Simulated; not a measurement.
# Simulated STM of Nb(100)-(2x1)-Mn, top site, part 2 of 2

Wanted: filled- and empty-state images of Nb(100)-(2x1)-Mn, top site.

Plane-wave DFT, PBE, built-in PAW (the session's first sound run).

So far, work function, upper face (eV): step 2 (relaxation) 3.42.

## (3) Images and spectra (continued)

Band density in the ca plane at fractional y = 0.000, with atoms of Nb and Mn within 0.2 Å of it.

Values in Å⁻³, 10 rows by 16 columns, each cell a mean:
```
0.08 0.04 0.02 0.05 0.03 0.02 0.07 0.07 0.04 0.15 0.02 0.00 0.00 0.00 0.00 0.00
0.02 0.02 0.02 0.02 0.02 0.01 0.02 0.03 0.02 0.01 0.01 0.00 0.00 0.00 0.00 0.00
0.01 0.01 0.01 0.02 0.02 0.01 0.01 0.02 0.01 0.00 0.00 0.00 0.00 0.00 0.00 0.00
0.04 0.03 0.02 0.03 0.02 0.02 0.03 0.03 0.01 0.00 0.00 0.00 0.00 0.00 0.00 0.00
0.10 0.05 0.01 0.05 0.03 0.02 0.08 0.06 0.01 0.00 0.00 0.00 0.00 0.00 0.00 0.00
0.08 0.05 0.02 0.05 0.03 0.02 0.07 0.06 0.01 0.00 0.00 0.00 0.00 0.00 0.00 0.00
0.02 0.02 0.02 0.02 0.02 0.01 0.02 0.02 0.01 0.00 0.00 0.00 0.00 0.00 0.00 0.00
0.01 0.01 0.01 0.02 0.02 0.01 0.02 0.02 0.01 0.00 0.00 0.00 0.00 0.00 0.00 0.00
0.03 0.02 0.02 0.03 0.02 0.01 0.03 0.04 0.03 0.02 0.01 0.00 0.00 0.00 0.00 0.00
0.09 0.05 0.02 0.06 0.03 0.02 0.07 0.07 0.04 0.26 0.03 0.00 0.00 0.00 0.00 0.00
```
Columns run along c (16.0 Å, from fractional 0.31 to 0.91 of the cell), rows up along a (6.6 Å). Atoms in or near the plane, at fractional coordinates: Nb at (0.32, 0.00), Nb at (0.32, 0.50), Nb at (0.44, 0.00), Nb at (0.44, 0.50), Nb at (0.56, 0.00), Nb at (0.56, 0.50), Mn at (0.66, 0.00).

By hand: a state at energy E under a flat barrier decays with κ = 0.512 √(barrier in eV) Å⁻¹. For the window at +0.05 V the mean barrier is 3.44 − (+0.03) = 3.41 eV, so κ = 0.95 Å⁻¹ for states at the zone centre; the fit gives 1.05 Å⁻¹. It is larger, as for states with momentum along the surface, which decay faster.

Over the biases and setpoints the corrugation runs from 0.58 to 1.8 Å.

## (4) The same run with other settings

A run with a changed input: it repeats the earlier run that gave the images with kpoints.mp_grid.grid from [10, 18, 1] to [3, 5, 1]; its output block differs too.

Input file input.yaml:

```yaml
crystal:
  lattice:
    - [6.6, 0.0, 0.0]
    - [0.0, 3.3, 0.0]
    - [0.0, 0.0, 26.6900058252]
  atoms:
    - { symbol: Nb, position: [0.0, 0.0, 0.3184712681] }
    - { symbol: Nb, position: [0.5, 0.0, 0.3184712681] }
    - { symbol: Nb, position: [0.25, 0.5, 0.3802921613] }
    - { symbol: Nb, position: [0.75, 0.5, 0.3802921613] }
    - { symbol: Nb, position: [0.0, 0.0, 0.4419470018] }
    - { symbol: Nb, position: [0.5, 0.0, 0.4422444777] }
    - { symbol: Nb, position: [0.2518870679, 0.5, 0.5050303925] }
    - { symbol: Nb, position: [0.7481129321, 0.5, 0.5050303925] }
    - { symbol: Nb, position: [0.0, 0.0, 0.5647014911] }
    - { symbol: Nb, position: [0.5, 0.0, 0.5594074767] }
    - { symbol: Mn, position: [0.0, 0.0, 0.6565664052], spin: 3.5 }
magnetization:
  spin_polarized: true
kpoints:
  mp_grid: { grid: [3, 5, 1] }
hamiltonian:
  xc: pbe
scf:
  occupations: { method: fermi_dirac, width: 0.05 }
  convergence: { dr2_threshold: 1.0e-09 }
  n_extra_bands: 23
efield:
  axis: 3
  dipole_correction: true
  ramp_position: 0.97
  ramp_width: 0.06
output:
  band_densities: [{ e_range: [-0.4, 0] }, { e_range: [0, 0.4] }]
  write_potential: true
  write_density: true
  volumetric_format: npy
```

Run with:

```console
> dft run input.yaml --threads 4 --pin off --max-ram 6144MiB --backend cpu --events-out ev --progress --plain --runs-dir out
```

Run time: 42 s. Hardware: 4 threads of Arm Neoverse V2, shared host; peak memory 1.7 GiB; 2.6 min of CPU time.

```csv
quantity,this run,earlier run,difference
"work function, upper face (eV)",3.456,3.437,0.020
"work function, lower face (eV)",3.671,3.718,-0.047
dipole along the normal (e·Å),0.02587,0.03391,-0.0080
total moment (μB),3.617,3.744,-0.13
decay constant at -0.4 V (Å⁻¹),1.033,1.023,0.010
"corrugation at -0.4 V, setpoint from 3 Å (Å)",1.672,1.720,-0.048
"corrugation at -0.4 V, setpoint from 3 Å, polarised tip (Å)",1.661,1.653,0.0079
decay constant at +0.4 V (Å⁻¹),1.022,1.017,0.0049
"corrugation at +0.4 V, setpoint from 3 Å (Å)",1.261,1.400,-0.14
```

What moves beyond 0.01 in its unit (for the dipole 0.5 % and 5e-5 e·Å, for corrugations under 0.1 Å a tenth of their size): dipole along the normal (-0.00805 e·Å), corrugation at +0.4 V, setpoint from 3 Å (-0.139 Å), total moment (-0.127 μB), corrugation at -0.4 V, setpoint from 3 Å (-0.0483 Å) and work function, lower face (-0.0469 eV), among others.

The change shows in the results, which are not taken further.

## (5) The same run with other settings

An input spoilt on purpose, to show how the run answers: it repeats the earlier run that gave the images with crystal.atoms[0].symbol from Nb to NBx, and scf.max_iter set to 50; its output block differs too.

Changes to input.yaml since step 4:

```diff
@@ -6,3 +6,3 @@
   atoms:
-    - { symbol: Nb, position: [0.0, 0.0, 0.3184712681] }
+    - { symbol: NBx, position: [0.0, 0.0, 0.3184712681] }
     - { symbol: Nb, position: [0.5, 0.0, 0.3184712681] }
@@ -20,3 +20,3 @@
 kpoints:
-  mp_grid: { grid: [3, 5, 1] }
+  mp_grid: { grid: [10, 18, 1] }
 hamiltonian:
@@ -27,2 +27,3 @@
   n_extra_bands: 23
+  max_iter: 50
 efield:
```

Elapsed: 0.02 s, on 4 threads; peak memory 0.02 GiB.

The input was rejected at the start.

The program's message: “Error: YAML parse error: error: line 7 column 17: `NBx` is not an element symbol (H … Og, case-exact)”

The fault put into the input: an unknown element.

## (6) Summary of results

```
work function                                                        : 3.44 eV
filled states, sample bias -0.05 V, setpoint the mean density at 3 Å : corrugation 1.8 Å, highest 1.6 Å off the nearest upper atom (Mn)
filled states, sample bias -0.05 V, setpoint the mean density at 5 Å : corrugation 0.79 Å, highest 1.6 Å off the nearest upper atom (Mn)
filled states, sample bias -0.4 V, setpoint the mean density at 3 Å  : corrugation 1.7 Å, highest over Mn
filled states, sample bias -0.4 V, setpoint the mean density at 5 Å  : corrugation 0.77 Å, highest over Mn
filled states, sample bias -1.2 V, setpoint the mean density at 3 Å  : corrugation 1.5 Å, highest over Mn
filled states, sample bias -1.2 V, setpoint the mean density at 5 Å  : corrugation 0.76 Å, highest over Mn
empty states, sample bias +0.05 V, setpoint the mean density at 3 Å  : corrugation 1.8 Å, highest over Mn
empty states, sample bias +0.05 V, setpoint the mean density at 5 Å  : corrugation 0.68 Å, highest over Mn
empty states, sample bias +0.4 V, setpoint the mean density at 3 Å   : corrugation 1.4 Å, highest over Mn
empty states, sample bias +0.4 V, setpoint the mean density at 5 Å   : corrugation 0.58 Å, highest over Mn
empty states, sample bias +1.2 V, setpoint the mean density at 3 Å   : corrugation 1.4 Å, highest over Mn
empty states, sample bias +1.2 V, setpoint the mean density at 5 Å   : corrugation 0.62 Å, highest over Mn
```

In words: The bright spots lie over a site between the upper atoms or, by bias and height, over Mn in the filled states and over Mn in the empty states, with corrugations from 0.58 to 1.8 Å. Between 3 and 5 Å the density falls as exp(−2κz) with κ from 0.85 to 1.07 Å⁻¹, so the current drops by a factor of 5.5 to 8.4 per ångström. A spin-polarised tip changes the corrugation; over all biases run the largest change is from 1.4 to 1.7 Å. Windows of 0.1 eV or less hold few states of the mesh, so their images are sensitive to sampling. The Tersoff-Hamann model takes an s-wave tip and leaves out forces between tip and sample. The in-plane cell was held at the value typed in, not relaxed. The magnetic order is the one reached from the typed start; other orders were not compared. Spin-orbit coupling is left out.

[Logs are printed without paths, hosts, clocks, repeated set-up lines and the standing remarks that a program may print on its own settings, such as how far it seeks lower states.]

[Hosts, paths, dates, database ids (printed as entryN), source tags and the programs' standing remarks are cut or masked in the printed files.]
